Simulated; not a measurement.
**SrHfO3 (model cell, started as cubic perovskite with Hf in the octahedra): a soft mode frozen in**

Which phase does SrHfO3 (model cell, started as cubic perovskite with Hf in the octahedra) fall into along its unstable mode, and how much energy does it gain?

Calculated with an electronic-structure code; DFT PBEsol, scalar-relativistic, plane waves, PAW; PAW set soft_1.

The structure was built from a prototype and need not be the compound's stable phase.

**1. The starting structure**

It takes space group Pm-3m (No. 221, cubic). The conventional cell has a = 4.106 Å, b = 4.106 Å, c = 4.106 Å, α = 90.00°, β = 90.00°, γ = 90.00°. Nearest to Sr lie 12 O at 2.90 Å. Nearest to Hf lie 6 O at 2.05 Å. Nearest to O lie 2 Hf at 2.05 Å and 4 Sr at 2.90 Å. Farther neighbours and most contacts between anions are not listed.

As a file:

```cif
data_structure
_symmetry_space_group_name_H-M 'P 1'
_symmetry_Int_Tables_number 1
_cell_length_a 4.1063
_cell_length_b 4.1063
_cell_length_c 4.1063
_cell_angle_alpha 90.000
_cell_angle_beta 90.000
_cell_angle_gamma 90.000
_cell_volume 69.24
loop_
_atom_site_label
_atom_site_type_symbol
_atom_site_fract_x
_atom_site_fract_y
_atom_site_fract_z
_atom_site_occupancy
Sr1 Sr 0.00000 0.00000 0.00000 1
Hf2 Hf 0.50000 0.50000 0.50000 1
O3 O 0.50000 0.50000 0.00000 1
O4 O 0.50000 0.00000 0.50000 1
O5 O 0.00000 0.50000 0.50000 1
```

**2. Phonons on a q mesh**

The cell comes from relaxations at this level that are not shown. Stability and thermal properties need the whole zone. Linear response on a 4×4×4 q mesh gives force constants as far as a supercell of that size would, and the tensors from the zone-centre run are typed in so that the long-range dipole term is interpolated apart.

input.yaml

```yaml
crystal:
  lattice:
    - [4.1062838629, 0.0, 0.0]
    - [0.0, 4.1062838629, 0.0]
    - [0.0, 0.0, 4.1062838629]
  atoms:
    - { symbol: Sr, position: [0.0, 0.0, 0.0] }
    - { symbol: Hf, position: [0.5, 0.5, 0.5] }
    - { symbol: O, position: [0.5, 0.5, 0.0] }
    - { symbol: O, position: [0.5, 0.0, 0.5] }
    - { symbol: O, position: [0.0, 0.5, 0.5] }
kpoints:
  mp_grid: { grid: [8, 8, 8] }
hamiltonian:
  xc: pbesol
  pseudopotentials: { kind: paw, paw: { folder: soft_1 }, xc_functional: pbe }
scf:
  occupations: { method: fixed }
output:
  eigenvalues: true
phonons:
  method: dfpt
  qmesh: [4, 4, 4]
  temperatures: { t_max: 1000, t_step: 50 }
  qpath:
    path:
      - [[0.0, 0.0, 0.0], [0.0, 0.5, 0.0], [0.5, 0.5, 0.0], [0.0, 0.0, 0.0], [0.5, 0.5, 0.5], [0.0, 0.5, 0.0]]
      - [[0.5, 0.5, 0.5], [0.5, 0.5, 0.0]]
    npoints: 10
  non_analytic_term:
    high_frequency_dielectric_tensor: [[4.4716, 0.0, 0.0], [0.0, 4.4716, 0.0], [0.0, 0.0, 4.4716]]
    born_effective_charges:
      - { species: Sr, tensor: [[2.5895, 0.0, 0.0], [0.0, 2.5895, 0.0], [0.0, 0.0, 2.5895]] }
      - { species: Hf, tensor: [[5.7673, 0.0, 0.0], [0.0, 5.7673, 0.0], [0.0, 0.0, 5.7673]] }
      - { species: O, tensor: [[-1.8567, 0.0, 0.0], [0.0, -1.8567, 0.0], [0.0, 0.0, -4.6434]] }
      - { species: O, tensor: [[-1.8567, 0.0, 0.0], [0.0, -4.6434, 0.0], [0.0, 0.0, -1.8567]] }
      - { species: O, tensor: [[-4.6434, 0.0, 0.0], [0.0, -1.8567, 0.0], [0.0, 0.0, -1.8567]] }
    source: "zone-centre run at this cell"
```

The run is started by

```console
$ dft run input.yaml --threads 8 --pin off --max-ram 16384MiB --backend cpu --events-out ev --progress --plain --runs-dir out
```

Numbers of over 12 decimals in the logs are rounded to 6 here.

Output:

```text
Engine: dft, x86_64-unknown-linux-gnu
Pseudopotentials: kind: paw
Pseudopotential: Sr, paw, valence charge 10, recommended cutoff 420 eV (normal), soft_1/Sr.paw
Pseudopotential: Hf, paw, valence charge 26, recommended cutoff 420 eV (normal), soft_1/Hf.paw
Pseudopotential: O, paw, valence charge 6, recommended cutoff 420 eV (normal), soft_1/O.paw
Functional definition: PBEsol
  exchange = pbesol_x
  correlation = pbesol_c
Crystal: 5 atoms, lattice volume = 69.238 Å³
Basis set: ecut = 420 eV, 1357 PW (Γ), exchange–correlation on 60×60×60 points (8 copies of the dense FFT grid, shifted against one another)
Bands: 33, of which v1, the nominal top of the filled ones, is band 27 counted from 1 (26 counted from 0)
Symmetry: 48 space group operations
k-points: 35 of 512
Non-local potential: Sr, projectors of the file, l = 0: 3, l = 1: 2, l = 2: 2
Non-local potential: Hf, projectors of the file, l = 0: 3, l = 1: 2, l = 2: 2, l = 3: 3
Non-local potential: O, projectors of the file, l = 0: 2, l = 1: 2, l = 2: 1
PAW form: soft (Blöchl's): semilocal exchange-correlation on the pseudo side does not see the compensation charge
PAW frozen core: Sr, regenerated for the run's functional, and the local potential with it (the file was generated under x = pbe(κ = 0.804, μ = 0.219515), c = pbe(β = 0.066725))
PAW frozen core: Hf, regenerated for the run's functional, and the local potential with it (the file was generated under x = pbe(κ = 0.804, μ = 0.219515), c = pbe(β = 0.066725))
PAW frozen core: O, regenerated for the run's functional, and the local potential with it (the file was generated under x = pbe(κ = 0.804, μ = 0.219515), c = pbe(β = 0.066725))
PAW one-centre angular grid: Sr, 110 points (default); XC on 64 Gauss nodes
PAW one-centre angular grid: Hf, 590 points (default); XC on 64 Gauss nodes
PAW one-centre angular grid: O, 110 points (default); XC on 64 Gauss nodes
Initial density: superposition of atomic densities (chi_scale 0.1, normalization cell, long waves kept (reshape's long-wave potential 0.00 eV rms))
Initial wavefunctions: pseudopotential atomic-orbital guess
Functional: x = pbesol(κ = 0.804, μ = 0.123457), c = pbesol(β = 0.046)
SCF iter   1: F=—  HF=-20784.020234 eV  |F-HF|=—  |Δ(HF+E_count)|=         —  Δρ=9.19e-2  dr2=4.77e0  ethr=3.10e-3  ⟨swp⟩=5.1  Hψ=4333  notcnv=0  defer=110
preconditioner: auto → Resta (q_TF=auto, 2.618 Å⁻¹)  ε∞=4.7  [insulator: Δε(μ)=2.194 eV  Ē_g=15.450 eV  n_scr=18 (ndim 8)  ℏωp=29.6 eV  f_vac=0.000  ε∞_Penn≈4.7]
SCF iter   2: F=—  HF=-20782.961018 eV  |F-HF|=—  |Δ(HF+E_count)|=    1.06e0  Δρ=3.39e-2  dr2=6.99e-1  ethr=3.10e-3  ⟨swp⟩=2.8  Hψ=2571  notcnv=0  defer=108
SCF iter   3: F=—  HF=-20782.799198 eV  |F-HF|=—  |Δ(HF+E_count)|=   1.62e-1  Δρ=1.87e-2  dr2=2.09e-1  ethr=1.29e-3  ⟨swp⟩=2.0  Hψ=1750  notcnv=0  defer=119
SCF iter   4: F=—  HF=-20782.772933 eV  |F-HF|=—  |Δ(HF+E_count)|=   2.63e-2  Δρ=6.12e-3  dr2=1.36e-2  ethr=3.88e-4  ⟨swp⟩=3.0  Hψ=2195  notcnv=0  defer=127
SCF iter   5: F=—  HF=-20782.779738 eV  |F-HF|=—  |Δ(HF+E_count)|=   6.81e-3  Δρ=2.40e-3  dr2=3.41e-3  ethr=2.51e-5  ⟨swp⟩=2.0  Hψ=1945  notcnv=0  defer=134
SCF iter   6: F=—  HF=-20782.780306 eV  |F-HF|=—  |Δ(HF+E_count)|=   5.68e-4  Δρ=4.08e-4  dr2=1.17e-4  ethr=6.32e-6  ⟨swp⟩=2.2  Hψ=2124  notcnv=0  defer=134
SCF iter   7: F=—  HF=-20782.780468 eV  |F-HF|=—  |Δ(HF+E_count)|=   1.61e-4  Δρ=1.60e-4  dr2=1.91e-5  ethr=2.16e-7  ⟨swp⟩=2.0  Hψ=2046  notcnv=0  defer=119
SCF iter   8: F=—  HF=-20782.780490 eV  |F-HF|=—  |Δ(HF+E_count)|=   2.28e-5  Δρ=5.23e-5  dr2=2.21e-6  ethr=3.54e-8  ⟨swp⟩=2.0  Hψ=1972  notcnv=0  defer=87
SCF iter   9: F=—  HF=-20782.780491 eV  |F-HF|=—  |Δ(HF+E_count)|=   5.15e-7  Δρ=1.11e-5  dr2=1.12e-7  ethr=4.10e-9  ⟨swp⟩=2.3  Hψ=1942  notcnv=0  defer=73
SCF iter  10: F=—  HF=-20782.780491 eV  |F-HF|=—  |Δ(HF+E_count)|=   3.14e-9  Δρ=1.62e-6  dr2=1.33e-9  ethr=2.07e-10  ⟨swp⟩=2.2  Hψ=1883  notcnv=0  defer=73
SCF iter  11: F=—  HF=-20782.780491 eV  |F-HF|=—  |Δ(HF+E_count)|=  5.86e-10  Δρ=2.51e-7  dr2=3.14e-11  ethr=2.46e-12  ⟨swp⟩=2.2  Hψ=2046  notcnv=0  defer=73
SCF iter  12: F=-20782.780491 eV  HF=-20782.780491 eV  |F-HF|=3.64e-12  |Δ(HF+E_count)|=  3.27e-11  Δρ=9.94e-8  dr2=4.26e-12  ethr=1.00e-12  ⟨swp⟩=15.6  Hψ=7935  notcnv=0
SCF 1 converged in 12 iterations: F = -20782.780491 eV  dr2 = 4.26e-12
  greatest PAW one-centre occupation: 0.999 electrons in one spin orbital (limit 2), on the Hf atom at site 1 (counted from 0), in its partial waves of l = 0
NSCF: frozen V_eff on 35 k-points
NSCF: frozen V_eff on 125 k-points
DFPT response loops at q = (0, 0, 0) (fractional): preconditioner auto → none (the input reference at scf.mixing.eps_inf says where Resta's filter doesn't serve); β = 0.50; Broyden in place of MSR1
NSCF: frozen V_eff on 400 k-points
DFPT response loops at q = (0, 0, 0.25) (fractional): preconditioner auto → Resta (q_TF=auto, 2.618 Å⁻¹)  ε∞=4.0 (no band partly filled); β = 1.00, the filter's whole step (`scf.mixing.beta` (0.50) is not read by the response loops at its default; to damp them type it under 1.00, their step now; it binds the ground state too); Broyden in place of MSR1
NSCF: frozen V_eff on 250 k-points
DFPT response loops at q = (0, 0, -0.5) (fractional): mixed as the last ones told, above
NSCF: frozen V_eff on 640 k-points
DFPT response loops at q = (0, 0.25, 0.25) (fractional): mixed as the last ones told, above
NSCF: frozen V_eff on 400 k-points
DFPT response loops at q = (0, 0.25, -0.5) (fractional): mixed as the last ones told, above
NSCF: frozen V_eff on 250 k-points
DFPT response loops at q = (0, -0.5, -0.5) (fractional): mixed as the last ones told, above
NSCF: frozen V_eff on 1024 k-points
DFPT response loops at q = (0.25, 0.25, 0.25) (fractional): preconditioner auto → none (the input reference at scf.mixing.eps_inf says where Resta's filter doesn't serve); β = 0.50; Broyden in place of MSR1
NSCF: frozen V_eff on 640 k-points
DFPT response loops at q = (0.25, 0.25, -0.5) (fractional): preconditioner auto → Resta (q_TF=auto, 2.618 Å⁻¹)  ε∞=4.0 (no band partly filled); β = 1.00, the filter's whole step (`scf.mixing.beta` (0.50) is not read by the response loops at its default; to damp them type it under 1.00, their step now; it binds the ground state too); Broyden in place of MSR1
NSCF: frozen V_eff on 400 k-points
DFPT response loops at q = (0.25, -0.5, -0.5) (fractional): mixed as the last ones told, above
NSCF: frozen V_eff on 250 k-points
DFPT response loops at q = (-0.5, -0.5, -0.5) (fractional): preconditioner auto → none (the input reference at scf.mixing.eps_inf says where Resta's filter doesn't serve); β = 0.50; Broyden in place of MSR1
SCF converged after 12 iterations
Free energy (F): -20782.780491 eV
Harris-Foulkes:  -20782.780491 eV  (|F-HF|=3.64e-12)
Internal energy: -20782.780491 eV  (E = F + TS)
E sigma→0 (E₀):  -20782.780491 eV
Fermi energy:    10.345011 eV
--- Per-component energies (eV) ---
  E_band       = -152.105945
  E_kinetic    = 1145.111498
  E_local      = -9516.764070  (includes V_loc(G=0)·N_el)
  E_nonlocal   = 464.287195
  E_hartree    = 4341.767244
  E_xc         = -651.961655
  E_vxc        = -684.173440  (∫ρ·V_xc dr)
  E_paw        = -10692.053282  (= ΣΔE_a)
  E_vpaw       = -244.103981  (= ΣTr[D̂ρ^β])
  E_aug_tail   = 0.002306  (compensation charges beyond the density's cutoff)
  E_ewald      = -5874.660994
  E_core_change = 1.491268  (= ΣΔE_core)
  E_smearing   = -0.000000  (= −TS)
  E_closure    = -0.000000  (closes the sum)
  Σ components = -20782.780491   (vs F -20782.780491, Δ=0.00e0)
--- Band table (eV; the first three rows and the last of 35) ---
  k-point 0: bands = [... 23 lower, 9.3642, 10.1688, 10.1688, 10.1688, 14.0688, 14.0688, 14.0688, 14.9098, ... 2 higher]
  k-point 1: bands = [... 23 lower, 9.2507, 9.6536, 10.1140, 10.1140, 14.1370, 14.4582, 14.4582, 15.2569, ... 2 higher]
  k-point 2: bands = [... 23 lower, 8.8338, 9.0007, 10.0326, 10.0326, 14.3197, 15.3858, 15.3858, 15.9445, ... 2 higher]
  k-point 34: bands = [... 23 lower, 6.8128, 10.3450, 10.3450, 10.3450, 16.5496, 16.5496, 16.5496, 18.6046, ... 2 higher]
--- Phonons (Γ-DFPT): 4 representative perturbations + reference (Σ response iterations 12) ---
  ASR residual: 8.196e-5 → 0.000e0 eV/Å²; symmetrization residual: 2.238e-6 eV/Å²
  ASR residual per site (eV/Å²): 4.76e-5 2.72e-5 8.20e-5 8.20e-5 8.20e-5
  Γ frequencies (cm⁻¹): -58.74 -58.74 -58.74 0.00 0.00 0.00 120.15 120.15 120.15 179.47 179.47 179.47 587.68 587.68 587.68
--- Phonons (arbitrary-q DFPT): 10 irreducible q on the 4×4×4 mesh ---
  q = [0.0000, 0.0000, 0.0000] (star 1, of the zone-centre solve; hermiticity 2.46e-7, symmetrization 8.84e-13): -58.74 -58.74 -58.74 -0.00 0.00 0.00 120.15 120.15 120.15 179.47 179.47 179.47 587.68 587.68 587.68
  q = [0.0000, 0.0000, 0.2500] (star 6, 9 solved perturbations in 1560 linear systems a pass and spin channel, the states on 200 of 512 k-point pairs; hermiticity 2.08e-7, symmetrization 4.85e-13): -14.22 -14.22 51.58 51.58 114.11 144.64 149.16 153.07 153.07 201.88 201.88 360.90 583.82 583.82 777.64
  q = [0.0000, 0.0000, -0.5000] (star 3, 9 solved perturbations in 975 linear systems a pass and spin channel, the states on 125 of 512 k-point pairs; hermiticity 1.82e-7, symmetrization 1.22e-12): 46.17 46.17 64.77 64.77 144.50 156.89 156.89 170.93 176.88 240.47 240.47 372.11 579.62 579.62 798.23
  q = [0.0000, 0.2500, 0.2500] (star 12, 9 solved perturbations in 2460 linear systems a pass and spin channel, the states on 320 of 512 k-point pairs; hermiticity 1.10e-7, symmetrization 2.44e-13): -60.95 38.94 39.05 84.85 88.75 130.30 140.60 194.48 205.50 239.97 250.84 370.40 580.02 624.30 798.74
  q = [0.0000, 0.2500, -0.5000] (star 12, 15 solved perturbations on 200 of 512 k-point pairs; hermiticity 9.18e-8, symmetrization 4.68e-14): -85.77 43.05 55.93 61.66 96.89 134.42 171.40 200.84 241.11 259.02 286.45 379.30 575.87 631.05 818.37
  q = [0.0000, -0.5000, -0.5000] (star 3, 9 solved perturbations in 975 linear systems a pass and spin channel, the states on 125 of 512 k-point pairs; hermiticity 1.44e-7, symmetrization 2.59e-13): -163.57 -19.41 -19.41 63.97 104.61 166.96 166.96 241.82 241.82 301.89 301.89 386.78 571.78 649.77 838.42
  q = [0.2500, 0.2500, 0.2500] (star 8, 4 solved perturbations in 1376 linear systems a pass and spin channel, the states on 512 of 512 k-point pairs; hermiticity 4.54e-8, symmetrization 4.36e-13): -70.51 -39.10 -39.10 66.38 66.38 76.74 178.97 192.05 192.05 299.07 299.07 370.84 620.20 620.20 817.39
  q = [0.2500, 0.2500, -0.5000] (star 12, 9 solved perturbations in 2460 linear systems a pass and spin channel, the states on 320 of 512 k-point pairs; hermiticity 1.28e-7, symmetrization 2.84e-12): -108.27 -67.71 -17.48 57.97 59.78 80.58 182.17 186.06 238.74 314.86 327.49 375.25 616.02 632.65 835.18
  q = [0.2500, -0.5000, -0.5000] (star 6, 9 solved perturbations in 1560 linear systems a pass and spin channel, the states on 200 of 512 k-point pairs; hermiticity 1.24e-7, symmetrization 1.11e-13): -169.74 -93.22 -93.22 67.43 67.80 67.80 177.61 236.12 236.12 342.54 342.54 376.40 618.53 645.13 852.00
  q = [-0.5000, -0.5000, -0.5000] (star 1, 4 solved perturbations in 350 linear systems a pass and spin channel, the states on 125 of 512 k-point pairs; hermiticity 1.73e-7, symmetrization 6.30e-12): -175.82 -175.82 -175.82 68.28 68.28 68.28 230.32 230.32 230.32 365.51 365.51 365.51 640.43 640.43 866.04
  sum rule: each row above includes the acoustic sum rule's correction from the zone centre's row sums; it moved no ω² by more than (1.18 cm⁻¹)²
  mesh force constants: q→R imaginary residual 1.28e-18; ASR residual 8.196e-5 → 0.000e0 eV/Å²; symmetrization residual 2.132e-14 eV/Å²
  interpolated dispersion: 63 rows × 15 modes
  density of states and harmonic sums: on the 16×16×16 q-mesh, interpolated from the force constants of a 4×4×4 supercell (with the dipole–dipole term of supplied tensors)
  largest difference from the sums on the solved wave vectors: F 1.00e-1 eV, S 1.35e-4 and C_V 3.45e-5 eV/K
  zero-point energy: 0.239803 eV/cell   skipped modes (ω ≤ 0): 292, of them read as no rigid motion or as one in doubt: 289 (1.660e0 modes/cell left out, lowest -175.82 cm⁻¹)   left out of the sums: 1.11e-1 of the cell's modes: C_V's classical limit lies that fraction below 3 k_B per atom; for a crystal, a wire or a layer, F and S can be off by more, and a phonons.interpolated_qmesh denser along its periods is the remedy for the sampling
```

Run time: 11 min. Hardware: 8 threads of Intel Xeon at 2.70GHz, shared host; peak memory 2.9 GiB.

Numbers from this step:

```yaml
gap_on_the_k_mesh: 3.724 eV
volume_per_atom: 13.85 Å³
sum_rule_residual_before_enforcement: 8.20e-5 eV/Å²
lowest_frequency_on_the_path: -175.8 cm⁻¹
point_group: m-3m
highest_frequency_on_the_path_or_at_a_solved_wavevector: 866.0 cm⁻¹
highest_optical_mode_at_the_zone_centre_no_lo_to_term: 587.7 cm⁻¹
lowest_optical_zone_centre_mode: -58.74 cm⁻¹
lowest_mode_on_the_q_mesh_acoustic_modes_at_gamma_apart: -175.8 cm⁻¹
```

Frequencies (cm⁻¹) solved at each irreducible wavevector; negative means imaginary. Frequencies by wavevector, by row:

| q in reciprocal lattice units | star | mode 1 | mode 2 | mode 3 | mode 4 | mode 13 | mode 14 | mode 15 |
| --- | --- | --- | --- | --- | --- | --- | --- | --- |
| 0 0 0 | 1 | -58.7 | -58.7 | -58.7 | 0 | 587.7 | 587.7 | 587.7 |
| 0 0 0.25 | 6 | -14.2 | -14.2 | 51.6 | 51.6 | 583.8 | 583.8 | 777.6 |
| 0 0 -0.5 | 3 | 46.2 | 46.2 | 64.8 | 64.8 | 579.6 | 579.6 | 798.2 |
| 0 0.25 0.25 | 12 | -61 | 38.9 | 39 | 84.8 | 580 | 624.3 | 798.7 |
| 0 0.25 -0.5 | 12 | -85.8 | 43 | 55.9 | 61.7 | 575.9 | 631 | 818.4 |
| 0 -0.5 -0.5 | 3 | -163.6 | -19.4 | -19.4 | 64 | 571.8 | 649.8 | 838.4 |
| 0.25 0.25 0.25 | 8 | -70.5 | -39.1 | -39.1 | 66.4 | 620.2 | 620.2 | 817.4 |
| 0.25 0.25 -0.5 | 12 | -108.3 | -67.7 | -17.5 | 58 | 616 | 632.6 | 835.2 |
| 0.25 -0.5 -0.5 | 6 | -169.7 | -93.2 | -93.2 | 67.4 | 618.5 | 645.1 | 852 |
| -0.5 -0.5 -0.5 | 1 | -175.8 | -175.8 | -175.8 | 68.3 | 640.4 | 640.4 | 866 |

Interpolated from a 4×4×4 q mesh, with the LO-TO term (at Γ the limit along the path; where Γ stands inside the path, tables give the limit on arrival). Phonon branches along the path, in cm⁻¹:

| point | branch 1 | branch 2 | branch 3 | branch 4 | branch 12 | branch 13 | branch 14 | branch 15 |
| --- | --- | --- | --- | --- | --- | --- | --- | --- |
| Γ | -59 | -59 | 0 | 0 | 348 | 588 | 588 | 752 |
| halfway | -14 | -14 | 52 | 52 | 361 | 584 | 584 | 778 |
| X | 46 | 46 | 65 | 65 | 372 | 580 | 580 | 798 |
| halfway | -86 | 43 | 56 | 62 | 379 | 576 | 631 | 818 |
| M | -164 | -19 | -19 | 64 | 387 | 572 | 650 | 838 |
| halfway | -61 | 39 | 39 | 85 | 370 | 580 | 624 | 799 |
| Γ | -59 | -59 | 0 | 0 | 348 | 588 | 588 | 752 |
| halfway | -70 | -39 | -39 | 66 | 371 | 620 | 620 | 817 |
| R | -176 | -176 | -176 | 68 | 366 | 640 | 640 | 866 |
| halfway | -108 | -68 | -18 | 58 | 375 | 616 | 633 | 835 |
| X | 46 | 46 | 65 | 65 | 372 | 580 | 580 | 798 |
| jump to R | -176 | -176 | -176 | 68 | 366 | 640 | 640 | 866 |
| halfway | -170 | -93 | -93 | 67 | 376 | 618 | 645 | 852 |
| M | -164 | -19 | -19 | 64 | 387 | 572 | 650 | 838 |

Symmetry leaves 10 wavevectors to solve. The lowest mode among them, the acoustic zeros apart, lies at q = (-0.5, -0.5, -0.5) and is imaginary, 175.8i cm⁻¹, so the energy falls along it.

[end of part 1 of 3]

[Logs are printed without paths, hosts, clocks, repeated set-up lines and the standing remarks that a program may print on its own settings, such as how far it seeks lower states.]

[Hosts, paths, dates, database ids (printed as entryN), source tags and the programs' standing remarks are cut or masked in the printed files.]
